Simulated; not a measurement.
# H-type MoSSe bilayer (3R stacking) in a perpendicular field, part 3 of 3

What dipole does a perpendicular field induce in the H-type MoSSe bilayer (3R stacking), and does the gap follow? A positive field points along +c.

Plane-wave DFT, PBE-D4, built-in PAW (the session's first sound run).

So far, gap along the path (eV): step 3 (single point, field 0) 0.872; step 5 (field -0.03 V/Å) 0.888; step 6 (field 0.15 V/Å) 0.787; step 7 (field 0.25 V/Å) 0.727; step 8 (field -0.25 V/Å) 0.998.

## 9. Response, atoms held

This step: plane-wave DFT, PBE-D4, built-in PAW; response to a field along the normal, atoms held.

The dipoles give the slope, and the difference of two potentials shows where the field is screened.

This step gave:

```yaml
equivalent_conductor_thickness_p_eps_0ae: 10.79 Å
distance_between_the_outer_atoms: 9.424 Å
```

The dipole of the cell by applied field:

```
applied field (V/Å)  dipole of the cell (e·Å)
             -0.250                    -0.199
             -0.030                   -0.0817
              0.000                   -0.0657
              0.030                   -0.0496
              0.150                    0.0147
              0.250                    0.0683
```

Local field over the applied field, running mean. From the potentials at -0.03 and 0.03 V/Å; running mean over 2.5 Å. The local field over applied field by z:

```
z (Å)  local field over applied field
  4.5                           0.998
  5.0                           0.995
  5.5                           0.985
  6.0                           0.960
  6.5                           0.899
  7.0                           0.781
  7.5                           0.619
  8.0                           0.443
  8.5                           0.271
  9.0                           0.136
  9.5                          0.0676
 10.0                          0.0400
 10.5                          0.0309
 11.0                          0.0395
 11.5                          0.0585
 12.0                          0.0942
 12.5                           0.158
 13.0                           0.217
 13.5                           0.241
 14.0                           0.233
 14.5                           0.190
 15.0                           0.122
 15.5                          0.0687
 16.0                          0.0438
 16.5                          0.0336
 17.0                          0.0364
 17.5                          0.0571
 18.0                          0.0977
 18.5                           0.195
 19.0                           0.347
 19.5                           0.523
 20.0                           0.695
 20.5                           0.842
 21.0                           0.934
 21.5                           0.975
 22.0                           0.991
 22.5                           0.997
 23.0                           0.999
```

Electrons, planar mean, per unit field. The induced electron density by z:

| z (Å) | induced electron density (e/Å³ per V/Å) |
| --- | --- |
| 5 | 2.2e-5 |
| 6 | 1.9e-4 |
| 7 | 0.00128 |
| 8 | 0.00356 |
| 9 | 8.2e-4 |
| 10 | -7.3e-4 |
| 11 | 2.5e-4 |
| 12 | -7.1e-4 |
| 13 | -0.00183 |
| 14 | 0.00143 |
| 15 | 7.7e-4 |
| 16 | -3.8e-4 |
| 17 | 2.3e-4 |
| 18 | -6.2e-4 |
| 19 | -0.00250 |
| 20 | -0.00204 |
| 21 | -3.2e-4 |
| 22 | -3.7e-5 |
| 23 | -3.8e-6 |

The smaller of the gaps on the path and on the k-mesh, counted as 0 under 0.03 eV. The gap by applied field:

```
applied field (V/Å)  gap (eV)
             -0.250     0.998
             -0.030     0.888
              0.000     0.872
              0.030     0.856
              0.150     0.787
              0.250     0.727
```

By hand: between -0.03 and 0.03 V/Å the dipole changes by 0.03210 e·Å, a slope of 0.5350 e·Å²/V. A perfect conductor of thickness t has p = ε₀AEt, so t = 180.95 × 0.5350 / 8.971 = 10.79 Å (e/ε₀ = 180.95 V·Å, A in Å²).

The induced dipole is that of a conductor 10.79 Å thick.

## 10. With spin-orbit coupling, k-mesh 12×12×1

This step: plane-wave DFT, PBE, fully relativistic PAW with spin-orbit coupling.

Heavy atoms split their bands by spin-orbit coupling, so this run uses fully relativistic files and two-component states.

input.yaml reads:

```yaml
crystal:
  lattice:
    - [3.2184290926, 0.0, 0.0]
    - [-1.6092145463, 2.7872413545, 0.0]
    - [0.0, 0.0, 27.4236609643]
  atoms:
    - { symbol: Se, position: [0.3333333333, 0.6666666667, 0.3281837539] }
    - { symbol: Mo, position: [0.0, 0.0, 0.3904683837] }
    - { symbol: S, position: [0.3333333333, 0.6666666667, 0.4462179722] }
    - { symbol: Se, position: [0.6666666667, 0.3333333333, 0.5537613363] }
    - { symbol: Mo, position: [0.3333333333, 0.6666666667, 0.615991125] }
    - { symbol: S, position: [0.6666666667, 0.3333333333, 0.6718162461] }
kpoints:
  mp_grid: { grid: [12, 12, 1] }
  band_path:
    path: [[0, 0, 0], [0.5, 0, 0], [0.33333333, 0.33333333, 0], [0, 0, 0]]
    npoints: 16
hamiltonian:
  xc: pbe
  pseudopotentials: { kind: paw_fr }
magnetization:
  noncollinear: true
  spin_orbit: true
scf:
  occupations: { method: fermi_dirac, width: 0.02585 }
  convergence: { dr2_threshold: 1.0e-09 }
efield:
  axis: 3
  dipole_correction: true
  ramp_position: 0.97
  ramp_width: 0.06
  amplitude: 0
output:
  write_potential: true
  write_density: true
  volumetric_format: npy
```

On the command line:

```
$ dft run input.yaml --threads 4 --pin off --max-ram 6144MiB --backend cpu --events-out ev --progress --plain --runs-dir out
```

Numbers of over 12 decimals in the logs are rounded to 6 here.

The program printed:

```text
[...]
non-collinear run that drives no moment, with spin-orbit: no starting moment large enough to seed its density (crystal.atoms[].spin), no starting occupations that ask for one, no magnetisation constraint and no magnetic field, so the semilocal B_xc is pinned to zero
Crystal: 6 atoms, lattice volume = 246.005 Å³
Basis set: ecut = 420 eV, 4915 PW (Γ)
Bands: 88, of which v1, the nominal top of the filled ones, is band 72 counted from 1 (71 counted from 0)
Symmetry: 6 space group operations + 6 with time reversal
[...]
k-points: 19 of 144 (time reversal used)
Projection manifold: j_resolved (fully-relativistic pseudo-atomic orbitals)
[...]
SCF iter   1: F=—  HF=-22664.017341 eV  |F-HF|=—  |Δ(HF+E_count)|=         —  Δρ=5.36e-2  dr2=1.08e1  dr2_m=0.00e0 (ungated)  ethr=3.10e-3  |M|=0.00e0 ∫|m|=0.00e0 μB  |m|>n=0.0e0 m-floor=0.0e0 τ_xc=0.0e0  β_m=0.30  p=0.000 e·Å  D=2.61e-6 V/Å  ΔV_dip=-0.00 eV  dr2_dipole=1.45e-1  V_vac-E_F(+/−)=5.08/5.08 eV  ⟨swp⟩=9.5  Hψ=8753  notcnv=0
[...]
spin=Noncollinear: Resta preconditioning applied to the charge; magnetization (m_x, m_y, m_z) channels mix plain (no charge-response kernel on spin).
SCF iter   2: F=—  HF=-22661.983790 eV  |F-HF|=—  |Δ(HF+E_count)|=    2.03e0  Δρ=2.13e-2  dr2=1.46e0  dr2_m=0.00e0 (ungated)  ethr=3.10e-3  |M|=0.00e0 ∫|m|=0.00e0 μB  |m|>n=0.0e0 m-floor=0.0e0 τ_xc=0.0e0  β_m=0.34  p=-0.052 e·Å  D=-3.85e-2 V/Å  ΔV_dip=1.05 eV  dr2_dipole=1.30e-2  V_vac-E_F(+/−)=6.21/5.16 eV  ⟨swp⟩=3.0  Hψ=3087  notcnv=0  defer=184
[...]
SCF iter  16: F=-22661.582393 eV  HF=-22661.582393 eV  |F-HF|=3.64e-12  |Δ(HF+E_count)|=  7.13e-10  Δρ=1.45e-7  dr2=9.17e-11  dr2_m=0.00e0 (ungated)  ethr=1.39e-12  |M|=0.00e0 ∫|m|=0.00e0 μB  |m|>n=0.0e0 m-floor=0.0e0 τ_xc=0.0e0  p=-0.066 e·Å  D=-4.84e-2 V/Å  ΔV_dip=1.33 eV  dr2_dipole=1.72e-11  V_vac-E_F(+/−)=5.36/4.03 eV  ⟨swp⟩=11.9  Hψ=6029  notcnv=0
SCF 1 converged in 16 iterations: F = -22661.582393 eV  dr2 = 9.17e-11
[...]
SCF converged after 16 iterations
Magnetization: |M| = 0.0000 μB,  M = (+0.0000, +0.0000, +0.0000) μB
Absolute magnetization: 0.0000 μB (∫|m|)
  site 0: m = (+0.0000, +0.0000, +0.0000) μB, |m| = 0.0000 μB  (R = 1.04 Å)
  site 1: m = (+0.0000, +0.0000, +0.0000) μB, |m| = 0.0000 μB  (R = 0.99 Å)
  site 2: m = (+0.0000, +0.0000, +0.0000) μB, |m| = 0.0000 μB  (R = 0.99 Å)
  site 3: m = (+0.0000, +0.0000, +0.0000) μB, |m| = 0.0000 μB  (R = 1.04 Å)
  site 4: m = (+0.0000, +0.0000, +0.0000) μB, |m| = 0.0000 μB  (R = 0.99 Å)
  site 5: m = (+0.0000, +0.0000, +0.0000) μB, |m| = 0.0000 μB  (R = 0.99 Å)
Free energy (F): -22661.582393 eV
[...]
Internal energy: -22661.582393 eV  (E = F + TS)
E sigma→0 (E₀):  -22661.582393 eV
Fermi energy:    3.094767 eV
Dipole field:    D = -0.048427 V/Å  (p = -0.065837 e·Å, saw-weighted, corrected)
Work function:   Φ+ = 5.3606 eV   Φ− = 4.0325 eV
[...]
--- Band table (eV; the first three rows and the last of 19) ---
  k-point 0: bands = [... 68 lower, 2.0555, 2.0555, 2.6779, 2.6779, 4.6787, 4.6787, 4.7673, 4.7673, ... 12 higher]
  k-point 1: bands = [... 68 lower, 2.0744, 2.0932, 2.5415, 2.5495, 4.5439, 4.5777, 4.7206, 4.7300, ... 12 higher]
  k-point 2: bands = [... 68 lower, 1.8562, 1.8675, 2.1818, 2.1987, 4.0349, 4.0513, 4.4489, 4.4751, ... 12 higher]
  k-point 18: bands = [... 68 lower, 1.8045, 1.9717, 2.3626, 2.5293, 3.5334, 3.5469, 4.1038, 4.1178, ... 12 higher]
```

It took 93 s on 4 threads of Intel Xeon Platinum 8259CL at 2.50GHz (Skylake/Cascade Lake), shared host; peak memory 2.3 GiB.

This step gave:

```yaml
dipole_along_the_normal: -0.06584 e·Å
gap_along_the_path: 0.8555 eV
smallest_direct_gap_along_the_path: 1.004 eV
step_between_the_vacuum_levels: 1.328 eV
ionisation_energy_upper_face: 5.777 eV
electron_affinity_upper_face: 4.922 eV
ionisation_energy_lower_face: 4.449 eV
gap_the_smaller_of_path_and_mesh: 0.8555 eV
```

Electronic bands along the path, in eV, zero at the Fermi level of the run, which the smearing sets inside the gap:

```
  point  band 69  band 70  band 71  band 72  band 73  band 74  band 75  band 76
      Γ    -1.04    -1.04    -0.42    -0.42     1.58     1.58     1.67     1.67
halfway    -1.74    -1.74    -1.33    -1.32     0.70     0.73     1.15     1.15
      M    -1.37    -1.37    -1.25    -1.25     0.96     0.96     1.38     1.38
halfway    -1.50    -1.38    -0.95    -0.82     0.81     0.85     1.38     1.40
      K    -1.29    -1.12    -0.73    -0.57     0.44     0.45     1.01     1.02
halfway    -1.78    -1.74    -1.27    -1.21     0.49     0.50     1.00     1.02
      Γ    -1.04    -1.04    -0.42    -0.42     1.58     1.58     1.67     1.67
```

The gap is 0.86 eV, with the valence edge 5.78 eV and the conduction edge 4.92 eV under the upper vacuum level.

## 11. With spin-orbit coupling, k-mesh 12×12×1, field 0.2 V/Å

The same in a field along the normal.

input.yaml: that of step 10 with these lines changed.

```diff
@@ -14,5 +14,3 @@
   mp_grid: { grid: [12, 12, 1] }
-  band_path:
-    path: [[0, 0, 0], [0.5, 0, 0], [0.33333333, 0.33333333, 0], [0, 0, 0]]
-    npoints: 16
+  band_path: { path: [[0, 0, 0], [0.12, 0, 0]], npoints: 24 }
 hamiltonian:
@@ -31,3 +29,3 @@
   ramp_width: 0.06
-  amplitude: 0
+  amplitude: 0.2
 output:
```

The program printed:

```text
[...]
Crystal: 6 atoms, lattice volume = 246.005 Å³
Basis set: ecut = 420 eV, 4915 PW (Γ)
Bands: 88, of which v1, the nominal top of the filled ones, is band 72 counted from 1 (71 counted from 0)
Symmetry: 6 space group operations + 6 with time reversal
[...]
k-points: 19 of 144 (time reversal used)
[...]
k-point 0: bands = [... 68 lower, 2.0617, 2.0617, 2.7073, 2.7073, 4.5984, 4.5984, 4.6909, 4.6909, ... 12 higher]
  k-point 1: bands = [... 68 lower, 2.0905, 2.0978, 2.5821, 2.5839, 4.4539, 4.4822, 4.6402, 4.6480, ... 12 higher]
  k-point 2: bands = [... 68 lower, 1.8325, 1.8567, 2.2502, 2.2714, 3.9351, 3.9548, 4.4029, 4.4400, ... 12 higher]
  k-point 18: bands = [... 68 lower, 1.7187, 1.8857, 2.4256, 2.5922, 3.4478, 3.4613, 4.1668, 4.1809, ... 12 higher]
[key lines of the parts left out:]
SCF converged after 16 iterations
Magnetization: |M| = 0.0000 μB,  M = (+0.0000, +0.0000, +0.0000) μB
Free energy (F): -22661.579933 eV
Fermi energy:    3.067222 eV
Dipole field:    D = 0.030369 V/Å  (p = 0.041287 e·Å, saw-weighted, corrected)
```

The job ended after 67 s (4 threads; peak memory 2.3 GiB; 4.4 min of CPU time).

Numbers from this step:

- dipole along the normal: 0.04129 e·Å
- gap along the path: 1.532 eV
- smallest direct gap along the path: 1.779 eV
- gap, the smaller of path and mesh: 0.7406 eV

The dipole is 0.0413 e·Å, and the gap 0.741 eV.

## 12. Spin splitting near the zone centre

This step: plane-wave DFT, PBE, fully relativistic PAW with spin-orbit coupling; spin splitting near the zone centre.

Levels that meet at the zone centre are followed outwards; a split that grows in proportion to k gives the Rashba parameter as ΔE/2k.

This step gave:

* largest split over 2k that stays linear in k: 0.3608 eV Å

Groups of levels that meet at the zone centre and whose split, tested at two k, grows in proportion to k or stays under 1 meV; groups that fail this test are left out. Spin splitting, by row:

| level at the first point (eV from the Fermi level) | states | split at k = 0.034 1/A (eV) | split over 2k (eV Å) |
| --- | --- | --- | --- |
| -2.359 | 2 | 0.0041 | 0.06063 |
| -2.341 | 2 | 0.0142 | 0.21 |
| -1.78 | 2 | 0.0244 | 0.3608 |
| -1.006 | 2 | 0.0051 | 0.07541 |
| -0.3599 | 2 | 0.0018 | 0.02662 |

## 13. Varying the input

This step: plane-wave DFT, PBE-D4, built-in PAW.

A run with a changed input: it repeats the earlier run at 0.03 V/Å with efield.dipole_correction from true to false and efield.amplitude from 0.03 to 0.05.

input.yaml, the sections that differ from step 11:

```yaml
kpoints:
  mp_grid: { grid: [18, 18, 1] }
  band_path:
    path: [[0, 0, 0], [0.5, 0, 0], [0.33333333, 0.33333333, 0], [0, 0, 0]]
    npoints: 16
hamiltonian:
  xc: pbe
  dispersion: d4
scf:
  occupations: { method: fermi_dirac, width: 0.02585 }
  convergence: { dr2_threshold: 1.0e-10 }
efield:
  axis: 3
  dipole_correction: false
  ramp_position: 0.97
  ramp_width: 0.06
  amplitude: 0.05
# crystal, output: as in step 11
# magnetization: removed
```

The program printed:

```text
[...]
Crystal: 6 atoms, lattice volume = 246.005 Å³
Basis set: ecut = 420 eV, 4915 PW (Γ)
Bands: 44, of which v1, the nominal top of the filled ones, is band 36 counted from 1 (35 counted from 0)
Symmetry: 6 space group operations
[...]
k-points: 37 of 324 (time reversal used)
[...]
SCF iter   1: F=—  HF=-22661.338050 eV  |F-HF|=—  |Δ(HF+E_count)|=         —  Δρ=4.34e-3  dr2=1.75e-1  ethr=1.77e-3  p=-0.080 e·Å  V_vac-E_F(+/−)=5.26/3.87 eV  ⟨swp⟩=10.7  Hψ=7553  notcnv=0  defer=4
[...]
SCF iter  13: F=-22661.333542 eV  HF=-22661.333542 eV  |F-HF|=8.73e-11  |Δ(HF+E_count)|=    0.00e0  Δρ=8.24e-8  dr2=4.97e-11  ethr=1.00e-12  p=-0.064 e·Å  V_vac-E_F(+/−)=5.38/4.02 eV  ⟨swp⟩=9.4  Hψ=5007  notcnv=0
SCF 1 converged in 13 iterations: F = -22661.333542 eV  dr2 = 4.97e-11
[...]
SCF converged after 13 iterations
Free energy (F): -22661.333542 eV
[...]
Internal energy: -22661.333542 eV  (E = F + TS)
E sigma→0 (E₀):  -22661.333542 eV
Fermi energy:    3.091561 eV
Dipole field:    D = -0.047182 V/Å  (p = -0.064145 e·Å, saw-weighted)
Work function:   not extracted (applied field tilts the vacuum); planar V_es + V_field profile in the machine report
[...]
--- Band table (eV; the first three rows and the last of 37) ---
  k-point 0: bands = [... 32 lower, 1.2913, 1.2913, 2.0516, 2.6688, 4.7287, 4.7287, 5.0957, 5.0957, ... 4 higher]
  k-point 1: bands = [... 32 lower, 1.2260, 1.2911, 2.0745, 2.6111, 4.6657, 4.7793, 4.9018, 5.0538, ... 4 higher]
  k-point 2: bands = [... 32 lower, 1.0655, 1.2757, 2.0603, 2.4341, 4.4152, 4.6193, 4.7636, 5.0733, ... 4 higher]
  k-point 36: bands = [... 32 lower, -0.1142, 0.2632, 1.8836, 2.4425, 3.5392, 4.1111, 4.6425, 5.2255, ... 4 higher]
```

Run time: 16 s. Hardware: 4 threads; peak memory 0.86 GiB.

| quantity | this run | earlier run | difference |
| --- | --- | --- | --- |
| dipole along the normal (e·Å) | -0.06414 | -0.04960 | -0.015 |
| gap along the path (eV) | 0.8705 | 0.8555 | 0.015 |
| smallest direct gap along the path (eV) | 1.097 | 1.076 | 0.020 |

The applied field differs, and the slope found earlier predicts a dipole of -0.0389 e·Å; this run gives -0.0641 e·Å, 0.025 e·Å less.

With the dipole correction off, the periodic images add a field of their own to the typed one.

Besides the dipole, what moves beyond 0.01 in its unit (for the dipole 0.5 % and 5e-5 e·Å): smallest direct gap along the path (+0.0204 eV) and gap along the path (+0.015 eV).

These numbers are not those of the isolated slab.

## 14. A changed input

Another changed input: it repeats the earlier run at 0.03 V/Å with efield.dipole_correction from true to false.

input.yaml: that of step 13 with these lines changed.

```diff
@@ -28,3 +28,3 @@
   ramp_width: 0.06
-  amplitude: 0.05
+  amplitude: 0.03
 output:
```

The program printed:

```text
[...]
Crystal: 6 atoms, lattice volume = 246.005 Å³
Basis set: ecut = 420 eV, 4915 PW (Γ)
Bands: 44, of which v1, the nominal top of the filled ones, is band 36 counted from 1 (35 counted from 0)
Symmetry: 6 space group operations
[...]
k-points: 37 of 324 (time reversal used)
[...]
SCF iter   1: F=—  HF=-22661.335004 eV  |F-HF|=—  |Δ(HF+E_count)|=         —  Δρ=4.15e-3  dr2=1.43e-1  ethr=1.77e-3  p=-0.080 e·Å  V_vac-E_F(+/−)=4.98/4.10 eV  ⟨swp⟩=10.9  Hψ=7559  notcnv=0  defer=2
[...]
SCF iter  12: F=-22661.335001 eV  HF=-22661.335001 eV  |F-HF|=9.09e-11  |Δ(HF+E_count)|=   1.59e-9  Δρ=1.48e-7  dr2=9.80e-11  ethr=1.00e-12  p=-0.082 e·Å  V_vac-E_F(+/−)=5.13/4.24 eV  ⟨swp⟩=8.4  Hψ=6033  notcnv=0
SCF 1 converged in 12 iterations: F = -22661.335001 eV  dr2 = 9.80e-11
[...]
SCF converged after 12 iterations
Free energy (F): -22661.335001 eV
[...]
Internal energy: -22661.335001 eV  (E = F + TS)
E sigma→0 (E₀):  -22661.335001 eV
Fermi energy:    3.096270 eV
Dipole field:    D = -0.060159 V/Å  (p = -0.081786 e·Å, saw-weighted)
Work function:   not extracted (applied field tilts the vacuum); planar V_es + V_field profile in the machine report
[...]
--- Band table (eV; the first three rows and the last of 37) ---
  k-point 0: bands = [... 32 lower, 1.2806, 1.2806, 2.0493, 2.6649, 4.7413, 4.7413, 5.1110, 5.1110, ... 4 higher]
  k-point 1: bands = [... 32 lower, 1.2153, 1.2838, 2.0715, 2.6068, 4.6787, 4.7915, 4.9171, 5.0694, ... 4 higher]
  k-point 2: bands = [... 32 lower, 1.0550, 1.2733, 2.0586, 2.4274, 4.4315, 4.6304, 4.7762, 5.0636, ... 4 higher]
  k-point 36: bands = [... 32 lower, -0.1091, 0.2516, 1.8977, 2.4317, 3.5532, 4.1003, 4.6549, 5.2144, ... 4 higher]
```

It took 16 s on 4 threads; peak memory 0.86 GiB; 61 s of CPU time.

```
                               quantity  this run  earlier run  difference
          dipole along the normal (e·Å)  -0.08179     -0.04960      -0.032
                gap along the path (eV)    0.8883       0.8555       0.033
smallest direct gap along the path (eV)     1.122        1.076       0.045
```

With the dipole correction off, the periodic images add a field of their own to the typed one.

What moves beyond 0.01 in its unit (for the dipole 0.5 % and 5e-5 e·Å): dipole along the normal (-0.0322 e·Å), smallest direct gap along the path (+0.0452 eV) and gap along the path (+0.0328 eV).

These numbers are not those of the isolated slab.

## 15. What came out

| Property | Result |
| --- | --- |
| gap without field | 0.872 eV |
| ionisation energy, upper face | 5.79 eV |
| electron affinity, upper face | 4.91 eV |
| step between the vacuum levels | 1.32 eV |
| equivalent conductor thickness, atoms held | 10.8 Å |
| largest split over 2k that stays linear in k at 0.2 V/Å | 0.361 eV Å |

In words: The induced dipole equals that of a perfect conductor 10.79 Å thick, while the outer atoms lie 9.42 Å apart; an out-of-plane ε follows only once a thickness t is chosen, by 1 − 1/ε = 10.79 Å / t. The two faces differ: the vacuum level above lies 1.32 eV higher than the one below. The gap goes from 0.87 eV to 1.00 eV at -0.25 V/Å. With the field reversed the gap is 0.73 eV at 0.25 V/Å. Semilocal functionals give gaps that are too small, and excitons are not included. The field series itself is without spin-orbit coupling.

[Logs are printed without paths, hosts, clocks, repeated set-up lines and the standing remarks that a program may print on its own settings, such as how far it seeks lower states.]

[Hosts, paths, dates, database ids (printed as entryN), source tags and the programs' standing remarks are cut or masked in the printed files.]

[Maps of the electrostatic potential energy from the program leave out the sawtooth potential of an applied field or a dipole correction, so their vacuum need not be flat; planar profiles and work functions include it.]
